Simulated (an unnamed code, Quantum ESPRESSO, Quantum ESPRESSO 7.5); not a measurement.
**1T-SbSeI, 1 layer in an electric field**

How does 1T-SbSeI, 1 layer respond to a gate-like field without added charge?

Method: plane-wave DFT, PBEsol, GBRV ultrasoft pseudopotentials (geometry and cross-check by the unnamed code with PAW datasets; geometry under PBE), in Quantum ESPRESSO 7.5.

### Step 1. The structure

The cell holds 3 atoms: 1 I, 1 Sb and 1 Se. Cell: a = 4.201 Å, b = 4.201 Å, c = 20.000 Å, α = 90.0°, β = 90.0°, γ = 120.0°. It derives from SbSeI. Vacuum lies along c.

Structure file:

```cif
data_structure
_symmetry_space_group_name_H-M 'P 1'
_symmetry_Int_Tables_number 1
_cell_length_a 4.2008
_cell_length_b 4.2008
_cell_length_c 19.9995
_cell_angle_alpha 90.000
_cell_angle_beta 90.000
_cell_angle_gamma 120.000
_cell_volume 305.64
loop_
_atom_site_label
_atom_site_type_symbol
_atom_site_fract_x
_atom_site_fract_y
_atom_site_fract_z
_atom_site_occupancy
I1 I 0.66667 0.33333 0.42501 1
Sb2 Sb 0.00000 0.00000 0.51125 1
Se3 Se 0.33333 0.66667 0.57499 1
```

This sheet is a model structure: its symmetry is held, and its stability is not tested here.

### Step 2. Geometry from the unnamed code

A relaxation in the unnamed code fixes the structure of this slab for the runs on it.

input.yaml reads:

```yaml
crystal:
  lattice:
    - [4.20075, 0.0, 0.0]
    - [-2.100375, 3.6379562149, 0.0]
    - [0.0, 0.0, 19.999515353]
  atoms:
    - { symbol: I, position: [0.6666666667, 0.3333333333, 0.425010299] }
    - { symbol: Sb, position: [0.0, 0.0, 0.5112503338] }
    - { symbol: Se, position: [0.3333333333, 0.6666666667, 0.574989701] }
kpoints:
  mp_grid: { grid: [6, 6, 1] }
hamiltonian:
  xc: pbe
scf:
  occupations: { method: fermi_dirac, width: 0.05 }
  convergence: { dr2_threshold: 1.0e-08 }
efield:
  axis: 3
  dipole_correction: true
  ramp_position: 0.97
  ramp_width: 0.04
relax:
  f_tol: 0.01
  cell: { fix: [c, alpha, beta] }
output:
  write_potential: true
  write_density: true
  volumetric_format: npy
```

Run with:

```bash
$ dft run input.yaml --threads 4 --pin off --max-ram 8192MiB --backend cpu --events-out ev --progress --plain --runs-dir out
```

Numbers of over 12 decimals in the logs are rounded to 6 here.

The program printed:

```text
Warning: relax.cell: scf.convergence.dr2_threshold = 1e-8 eV is looser than the 3e-10 eV advised for a relaxation that steers and ends on the stress (1e-10 eV for each atom of the cell: 3). What an SCF threshold leaves in a stress goes as its square root, and in the free energy as the threshold itself, and one threshold admits the most on a small cell: [figures from the program's tests cut] Set scf.convergence.dr2_threshold to 3e-10 eV or tighter. The threshold is an SCF's pass mark: one that does not reach it within its budget of iterations ends unconverged, or closes short of it on a stop that the run arms, and scf.convergence.dr2_threshold's page says what that costs each kind of run
Engine: dft, aarch64-unknown-linux-gnu
Pseudopotentials: kind: paw
Pseudopotential: I, paw, valence charge 17, recommended cutoff 420 eV (normal), I.paw
Pseudopotential: Sb, paw, valence charge 15, recommended cutoff 420 eV (normal), Sb.paw
Pseudopotential: Se, paw, valence charge 16, recommended cutoff 420 eV (normal), Se.paw
Functional definition: PBE
  parameter kappa = 0.804
  parameter beta = 0.066725
  exchange = pbe_x(kappa = kappa, mu = beta*pi^2/3)
  correlation = pbe_c(beta = beta)
Crystal: 3 atoms, lattice volume = 305.635 Å³
Basis set: ecut = 420 eV, 5893 PW (Γ), exchange–correlation on 60×60×270 points (8 copies of the dense FFT grid, shifted against one another)
Bands: 29, of which v1, the nominal top of the filled ones, is band 24 counted from 1 (23 counted from 0)
Symmetry: 6 space group operations
Space group: P3m1 (ITA 156), of the structure as read, at distance tolerance 6.7e-5 Å
k-points: 7 of 36 (time reversal used)
Non-local potential: I, projectors of the file, l = 0: 2, l = 1: 2, l = 2: 2, l = 3: 2
Non-local potential: Sb, projectors of the file, l = 0: 2, l = 1: 2, l = 2: 2, l = 3: 2
Non-local potential: Se, projectors of the file, l = 0: 2, l = 1: 2, l = 2: 3, l = 3: 1
PAW form: soft (Blöchl's): semilocal exchange-correlation on the pseudo side does not see the compensation charge
PAW one-centre angular grid: I, 590 points (default); XC on 64 Gauss nodes
PAW one-centre angular grid: Sb, 590 points (default); XC on 64 Gauss nodes
PAW one-centre angular grid: Se, 590 points (default); XC on 64 Gauss nodes
Initial density: superposition of atomic densities (neutral atoms: chi_scale 0, normalization atom), corrected by the library's trained network
Initial wavefunctions: pseudopotential atomic-orbital guess
Functional: x = pbe(κ = 0.804, μ = 0.219515), c = pbe(β = 0.066725)
SCF iter   1: F=—  HF=-19466.925850 eV  |F-HF|=—  |Δ(HF+E_count)|=         —  Δρ=9.20e-4  dr2=9.06e-3  ethr=1.77e-3  p=-0.033 e·Å  D=-1.98e-2 V/Å  ΔV_dip=0.40 eV  dr2_dipole=7.39e-4  V_vac-E_F(+/−)=5.21/4.82 eV  ⟨swp⟩=11.1  Hψ=1120  notcnv=0
efield: sawtooth ramp at fractional position 0.9700 (set: `efield.ramp_position`, or a place that a band, a saddle search or an elastic batch's reference lends), width 0.0400; the density the first Hamiltonian is built on has a dipole p = -0.033 e·Å; the dipole correction subtracts the counter field D = -1.98e-2 V/Å, which shifts the + side's vacuum level by +0.40 eV against the − side's; the planar-averaged density in the ramp window peaks in size at 4.3e-6 e/Å³
preconditioner: auto → Resta (q_TF=auto, 2.004 Å⁻¹)  ε∞=1.9  [insulator: Δε(μ)=0.665 eV  Ē_g=9.505 eV  σ=0.050 eV  W_gap=1.00  n_scr=54 (ndim 8)  ℏωp=9.0 eV  f_vac=0.679  D(μ)=0.00/eV (n_scr^D=0)  ε∞_Penn≈1.9  vacuum switching on, ρ_ref=6.6e-3 e/Å³]
SCF iter   2: F=—  HF=-19466.928058 eV  |F-HF|=—  |Δ(HF+E_count)|=   2.21e-3  Δρ=8.27e-4  dr2=1.01e-2  ethr=1.89e-5  p=-0.048 e·Å  D=-2.85e-2 V/Å  ΔV_dip=0.57 eV  dr2_dipole=1.77e-3  V_vac-E_F(+/−)=5.40/4.83 eV  ⟨swp⟩=2.9  Hψ=437  notcnv=0  defer=5
SCF iter   3: F=—  HF=-19466.927752 eV  |F-HF|=—  |Δ(HF+E_count)|=   3.07e-4  Δρ=4.76e-4  dr2=4.81e-3  ethr=1.89e-5  p=-0.037 e·Å  D=-2.17e-2 V/Å  ΔV_dip=0.43 eV  dr2_dipole=1.36e-3  V_vac-E_F(+/−)=5.33/4.90 eV  ⟨swp⟩=2.1  Hψ=256  notcnv=0  defer=5
SCF iter   4: F=—  HF=-19466.927524 eV  |F-HF|=—  |Δ(HF+E_count)|=   2.27e-4  Δρ=2.03e-4  dr2=3.75e-4  ethr=1.00e-5  p=-0.042 e·Å  D=-2.51e-2 V/Å  ΔV_dip=0.50 eV  dr2_dipole=8.71e-5  V_vac-E_F(+/−)=5.37/4.87 eV  ⟨swp⟩=1.6  Hψ=221  notcnv=0  defer=5
SCF iter   5: F=—  HF=-19466.927709 eV  |F-HF|=—  |Δ(HF+E_count)|=   1.84e-4  Δρ=7.54e-5  dr2=3.51e-5  ethr=7.81e-7  p=-0.045 e·Å  D=-2.64e-2 V/Å  ΔV_dip=0.53 eV  dr2_dipole=4.44e-6  V_vac-E_F(+/−)=5.40/4.87 eV  ⟨swp⟩=2.1  Hψ=247  notcnv=0  defer=5
SCF iter   6: F=—  HF=-19466.927750 eV  |F-HF|=—  |Δ(HF+E_count)|=   4.15e-5  Δρ=2.50e-5  dr2=4.00e-6  ethr=7.31e-8  p=-0.045 e·Å  D=-2.69e-2 V/Å  ΔV_dip=0.54 eV  dr2_dipole=1.23e-7  V_vac-E_F(+/−)=5.41/4.88 eV  ⟨swp⟩=2.0  Hψ=267  notcnv=0  defer=5
SCF iter   7: F=—  HF=-19466.927671 eV  |F-HF|=—  |Δ(HF+E_count)|=   7.93e-5  Δρ=6.05e-6  dr2=1.54e-7  ethr=8.32e-9  p=-0.046 e·Å  D=-2.70e-2 V/Å  ΔV_dip=0.54 eV  dr2_dipole=4.08e-9  V_vac-E_F(+/−)=5.42/4.88 eV  ⟨swp⟩=2.3  Hψ=341  notcnv=0  defer=5
SCF iter   8: F=—  HF=-19466.927671 eV  |F-HF|=—  |Δ(HF+E_count)|=   3.35e-8  Δρ=2.04e-6  dr2=2.89e-8  ethr=3.20e-10  p=-0.046 e·Å  D=-2.70e-2 V/Å  ΔV_dip=0.54 eV  dr2_dipole=6.91e-11  V_vac-E_F(+/−)=5.42/4.88 eV  ⟨swp⟩=2.0  Hψ=366  notcnv=0  defer=5
SCF iter   9: F=-19466.927671 eV  HF=-19466.927671 eV  |F-HF|=2.21e-9  |Δ(HF+E_count)|=   2.17e-8  Δρ=4.35e-7  dr2=1.17e-9  ethr=2.08e-11  p=-0.046 e·Å  D=-2.70e-2 V/Å  ΔV_dip=0.54 eV  dr2_dipole=2.43e-14  V_vac-E_F(+/−)=5.42/4.88 eV  ⟨swp⟩=9.1  Hψ=1284  notcnv=0
SCF 1 converged in 9 iterations: F = -19466.927671 eV  dr2 = 1.17e-9
  greatest PAW one-centre occupation: 1.000 electrons in one spin orbital (limit 2), on the Se atom at site 2 (counted from 0), in its partial waves of l = 2
relax step   1: F+E_penalty+E_count = -19466.92767080 eV  Δ(F+E_penalty+E_count) = +0.000e0 eV  max|allowed force component| = 2.022e0 eV/Å  Δτ_max = 0.0000 Å  P = +2.101 GPa  Ω = 305.635 Å³  fix = [c, alpha, beta]  reactions: c +2.634 GPa  (9 SCF iters, accepted)
Crystal: 3 atoms, lattice volume = 309.486 Å³
Basis set: ecut = 420 eV, 6013 PW (Γ), exchange–correlation on 60×60×270 points (8 copies of the dense FFT grid, shifted against one another)
Initial density: handed on by an earlier stage of this run
Initial wavefunctions: those handed on with the density
iter 1 solved again at ethr=4.83e-4 eV; its pass at ethr=3.10e-3 eV (dr2=2.32e-1 eV) is discarded
[...]
SCF iter   8: F=—  HF=-19467.385684 eV  |F-HF|=—  |Δ(HF+E_count)|=   8.52e-8  Δρ=2.41e-6  dr2=1.30e-8  ethr=3.36e-10  p=-0.007 e·Å  D=-4.05e-3 V/Å  ΔV_dip=0.08 eV  dr2_dipole=1.44e-11  V_vac-E_F(+/−)=5.08/5.00 eV  ⟨swp⟩=2.0  Hψ=313  notcnv=0  defer=2
SCF iter   9: F=-19467.385684 eV  HF=-19467.385684 eV  |F-HF|=5.89e-10  |Δ(HF+E_count)|=   2.61e-8  Δρ=4.69e-7  dr2=7.68e-10  ethr=2.08e-11  p=-0.007 e·Å  D=-4.05e-3 V/Å  ΔV_dip=0.08 eV  dr2_dipole=2.93e-12  V_vac-E_F(+/−)=5.08/5.00 eV  ⟨swp⟩=9.0  Hψ=1187  notcnv=0
SCF 3 converged in 9 iterations: F = -19467.385684 eV  dr2 = 7.68e-10
relax step   3: F+E_penalty+E_count = -19467.38568404 eV  Δ(F+E_penalty+E_count) = -4.791e-2 eV  max|allowed force component| = 1.184e-1 eV/Å  Δτ_max = 0.1040 Å  P = -0.007 GPa  Ω = 303.189 Å³  energy of the carried Pulay correction = +1.087e-4 eV  fix = [c, alpha, beta]  reactions: c +0.075 GPa  (9 SCF iters, accepted)
[...]
relax step   4: F+E_penalty+E_count = -19467.38713555 eV  Δ(F+E_penalty+E_count) = -1.452e-3 eV  max|allowed force component| = 2.680e-2 eV/Å  Δτ_max = 0.0162 Å  P = -0.021 GPa  Ω = 301.754 Å³  energy of the carried Pulay correction = +1.729e-4 eV  fix = [c, alpha, beta]  reactions: c -0.007 GPa  (7 SCF iters, accepted)
[...]
relax step   5: F+E_penalty+E_count = -19467.38722719 eV  Δ(F+E_penalty+E_count) = -9.164e-5 eV  max|allowed force component| = 2.922e-3 eV/Å  Δτ_max = 0.0019 Å  P = -0.006 GPa  Ω = 301.336 Å³  energy of the carried Pulay correction = +1.916e-4 eV  fix = [c, alpha, beta]  reactions: c -0.004 GPa  (6 SCF iters, accepted)
Initial wavefunctions: pseudopotential atomic-orbital guess (no wavefunctions were taken with the density)
iter 1 solved again at ethr=3.46e-6 eV; its pass at ethr=3.10e-3 eV (dr2=1.66e-3 eV) is discarded
SCF iter   1: F=—  HF=-19467.387146 eV  |F-HF|=—  |Δ(HF+E_count)|=         —  Δρ=1.35e-5  dr2=2.39e-7  ethr=3.46e-6  p=-0.002 e·Å  D=-1.37e-3 V/Å  ΔV_dip=0.03 eV  dr2_dipole=8.30e-11  V_vac-E_F(+/−)=5.03/5.00 eV  ⟨swp⟩=3.0  Hψ=1541  notcnv=0
efield: sawtooth ramp at fractional position 0.9700 (set: `efield.ramp_position`, or a place that a band, a saddle search or an elastic batch's reference lends), width 0.0400; the density the first Hamiltonian is built on has a dipole p = -0.002 e·Å; the dipole correction subtracts the counter field D = -1.37e-3 V/Å, which shifts the + side's vacuum level by +0.03 eV against the − side's; the planar-averaged density in the ramp window peaks in size at 3.5e-6 e/Å³
eigensolver tolerance schedule: the retry pair's looser diagonalisation over-reported the residual by 6934.78 of it (diagonalisation noise at an unbounded share of the residual, at the tolerance the schedule requests for it); recorded, not acted on — ethr = c·dr2/N_el stays at c = 1.0e-1
preconditioner: auto → Resta (q_TF=auto, 2.009 Å⁻¹)  ε∞=2.0  [insulator: Δε(μ)=1.321 eV  Ē_g=9.028 eV  σ=0.050 eV  W_gap=1.00  n_scr=54 (ndim 8)  ℏωp=9.1 eV  f_vac=0.651  D(μ)=0.00/eV (n_scr^D=0)  ε∞_Penn≈2.0  vacuum switching on, ρ_ref=5.9e-3 e/Å³]
SCF iter   2: F=—  HF=-19467.387072 eV  |F-HF|=—  |Δ(HF+E_count)|=   7.34e-5  Δρ=1.09e-5  dr2=1.77e-7  ethr=4.99e-10  p=-0.002 e·Å  D=-1.37e-3 V/Å  ΔV_dip=0.03 eV  dr2_dipole=2.65e-10  V_vac-E_F(+/−)=5.03/5.00 eV  ⟨swp⟩=3.7  Hψ=479  notcnv=0
SCF iter   3: F=—  HF=-19467.387072 eV  |F-HF|=—  |Δ(HF+E_count)|=   7.90e-8  Δρ=6.71e-6  dr2=5.51e-8  ethr=3.69e-10  p=-0.002 e·Å  D=-1.37e-3 V/Å  ΔV_dip=0.03 eV  dr2_dipole=8.16e-10  V_vac-E_F(+/−)=5.03/5.00 eV  ⟨swp⟩=2.0  Hψ=259  notcnv=0
SCF iter   4: F=—  HF=-19467.387072 eV  |F-HF|=—  |Δ(HF+E_count)|=   1.36e-8  Δρ=3.24e-6  dr2=9.05e-8  ethr=1.15e-10  p=-0.002 e·Å  D=-1.39e-3 V/Å  ΔV_dip=0.03 eV  dr2_dipole=2.27e-8  V_vac-E_F(+/−)=5.03/5.00 eV  ⟨swp⟩=2.0  Hψ=301  notcnv=0
SCF iter   5: F=-19467.387072 eV  HF=-19467.387072 eV  |F-HF|=1.11e-8  |Δ(HF+E_count)|=   1.22e-8  Δρ=8.39e-7  dr2=9.55e-9  ethr=2.08e-11  p=-0.002 e·Å  D=-1.37e-3 V/Å  ΔV_dip=0.03 eV  dr2_dipole=2.93e-9  V_vac-E_F(+/−)=5.03/5.00 eV  ⟨swp⟩=10.1  Hψ=1441  notcnv=0
SCF 6 converged in 5 iterations: F = -19467.387072 eV  dr2 = 9.55e-9
relax step   6: F+E_penalty+E_count = -19467.38707224 eV  Δ(F+E_penalty+E_count) = +1.549e-4 eV  max|allowed force component| = 2.941e-3 eV/Å  Δτ_max = 0.0000 Å  P = -0.007 GPa  Ω = 301.336 Å³  fix = [c, alpha, beta]  reactions: c -0.004 GPa  stress off target by 7.89e-3 GPa on what of the cell is left free  SCF on the basis re-selected at this cell (its energy is not comparable with the rows above)  (5 SCF iters)
basis re-selected at this cell: Δ(F+E_penalty+E_count) = +1.549e-4 eV, ΔP = -0.001 GPa vs the last step (what re-selecting the basis moved, of the pressure what is left beyond the Pulay correction that the steps carried, after the strain that the cell walked since its last selection, with what the two solves' SCF thresholds leave and, on support functions, any second-order correction that the steps lacked; it is no m [...]
SCF converged after 5 iterations
Free energy (F): -19467.387072 eV
Harris-Foulkes:  -19467.387072 eV  (|F-HF|=1.11e-8)
Internal energy: -19467.387072 eV  (E = F + TS)
E sigma→0 (E₀):  -19467.387072 eV
Entropy (-TS):   -0.000000 eV (-0.000 meV/atom)
Fermi energy:    -0.902974 eV
Dipole field:    D = -0.001429 V/Å  (p = -0.002379 e·Å, saw-weighted, corrected)
Work function:   Φ+ = 5.0271 eV   Φ− = 4.9985 eV
Levels:          The Fermi level and band energies are counted from a zero that moves with the ramp; work functions are not
--- Per-component energies (eV) ---
  E_band       = -1369.882911
  E_kinetic    = 511.140916
  E_local      = -30563.911737  (includes V_loc(G=0)·N_el)
  E_nonlocal   = -326.092308
  E_hartree    = 15008.706849
  E_xc         = -369.565922
  E_vxc        = -321.211358  (∫ρ·V_xc dr)
  E_paw        = -11300.175240  (= ΣΔE_a)
  E_vpaw       = -687.234637  (= ΣTr[D̂ρ^β])
  E_aug_tail   = -0.000606  (compensation charges beyond the density's cutoff)
  E_efield     = 0.000002  (sawtooth field / dipole correction)
  E_vefield    = 0.015849  (∫n·V_field dr)
  E_ewald      = 7572.510975
  E_smearing   = -0.000000  (= −TS)
  E_closure    = -0.000000  (closes the sum)
  Σ components = -19467.387072   (vs F -19467.387072, Δ=0.00e0)
--- Forces (eV/Å), atoms counted from 1 ---
  atom   1  I      0.00000000    -0.00000000     0.00293888
  atom   2  Sb     0.00000000    -0.00000000    -0.00154429
  atom   3  Se     0.00000000     0.00000000    -0.00139968
  max |Σ_I F_I| component: 5.08e-6 eV/Å
--- Stress (GPa, compression-positive) ---
       -0.007889       0.000000      -0.000000
        0.000000      -0.007889       0.000000
       -0.000000       0.000000      -0.004468
  P = ⅓ Tr σ = -0.0067 GPa (-0.067 kbar)
--- Band table (eV; the first three rows and the last of 7) ---
  k-point 0: bands = [... 20 lower, -3.1700, -2.3242, -2.3242, -2.1503, -0.2944, 0.5067, 0.5067, 3.5124, ... 1 higher]
  k-point 1: bands = [... 20 lower, -3.5152, -3.0735, -2.3587, -1.6151, 0.0466, 0.8903, 1.0107, 3.8383, ... 1 higher]
  k-point 2: bands = [... 20 lower, -4.1846, -3.0618, -2.5586, -2.2489, 0.4008, 1.4016, 1.6900, 3.5809, ... 1 higher]
  k-point 6: bands = [... 20 lower, -5.0209, -3.1675, -3.1185, -2.0430, 1.4073, 1.4321, 1.9619, 5.4716, ... 1 higher]
--- Relaxed structure (5 steps of the walk, 5 accepted, 1 SCFs on fresh bases) ---
  F+E_penalty+E_count = -19467.38707224 eV   max|allowed force component| = 2.941e-3 eV/Å   (the final SCF, on the basis selected at the relaxed cell)
  cell:  # Å, volume = 301.3359 Å³
    - [4.171098, 0, 0]
    - [-2.085549, 3.612277, 0]
    - [0, 0, 19.999515353]
  atoms:
    - { symbol: I, position: [0.666667, 0.333333, 0.408964] }
    - { symbol: Sb, position: [0, 0, 0.514409] }
    - { symbol: Se, position: [0.333333, 0.666667, 0.587877] }
```

Elapsed: 8.8 s, on 4 threads of Arm Neoverse V2, shared host; peak memory 0.61 GiB.

Relaxation path:

| step | energy less that of the first step (eV) | largest force component (eV/Å) | pressure (GPa) | volume (Å³) |
| --- | --- | --- | --- | --- |
| 1 | 0.0000 | 2.0224 | 2.10 | 305.64 |
| 2 | -0.4101 | 0.5256 | 0.42 | 309.49 |
| 3 | -0.4580 | 0.1184 | -0.01 | 303.19 |
| 4 | -0.4595 | 0.0268 | -0.02 | 301.75 |
| 5 | -0.4596 | 0.0029 | -0.01 | 301.34 |
| 6* | -0.4594 | 0.0029 | -0.01 | 301.34 |

Relaxation steps marked * repeat the geometry before them on a plane-wave basis chosen anew for their cell, so energy and pressure can jump there.

Forces are held to the 6 operations that the run works with; a distortion that breaks them can't arise in this run.

```csv
cell as run,before,after,change
a (Å),4.201,4.171,-0.7 %
b (Å),4.201,4.171,-0.7 %
```

The atoms that moved most (Å, along periodic axes as changes of fractional coordinates times the final cell, across vacuum about the mean position):

```csv
atom,dx,dy,dz,length
I1,0.000,0.000,-0.321,0.321
Se3,0.000,0.000,0.258,0.258
Sb2,0.000,0.000,0.063,0.063
```

The relaxed structure:

```cif
data_structure
_symmetry_space_group_name_H-M 'P 1'
_symmetry_Int_Tables_number 1
_cell_length_a 4.1711
_cell_length_b 4.1711
_cell_length_c 19.9995
_cell_angle_alpha 90.000
_cell_angle_beta 90.000
_cell_angle_gamma 120.000
_cell_volume 301.34
loop_
_atom_site_label
_atom_site_type_symbol
_atom_site_fract_x
_atom_site_fract_y
_atom_site_fract_z
_atom_site_occupancy
I1 I 0.66667 0.33333 0.40896 1
Sb2 Sb 0.00000 0.00000 0.51441 1
Se3 Se 0.33333 0.66667 0.58788 1
```

Read from the output:

* free energy: -19467.3871 eV
* Fermi energy: -0.9030 eV
* gap by band count: 1.321 eV
* symmetry operations: 6
* dipole along the normal: -0.002379 e·Å
* vacuum level at the upper face over a Fermi level inside the gap: 5.027 eV
* vacuum level at the lower face over a Fermi level inside the gap: 4.999 eV

(Continued in part 2 of 6.)

[Logs are printed without paths, hosts, clocks, repeated set-up lines and the standing remarks that a program may print on its own settings, such as how far it seeks lower states.]

[Hosts, paths, dates, database ids (printed as entryN), source tags and the programs' standing remarks are cut or masked in the printed files.]

[Maps of the electrostatic potential energy from the unnamed code leave out the sawtooth potential of an applied field or a dipole correction, so their vacuum need not be flat; planar profiles and work functions include it.]
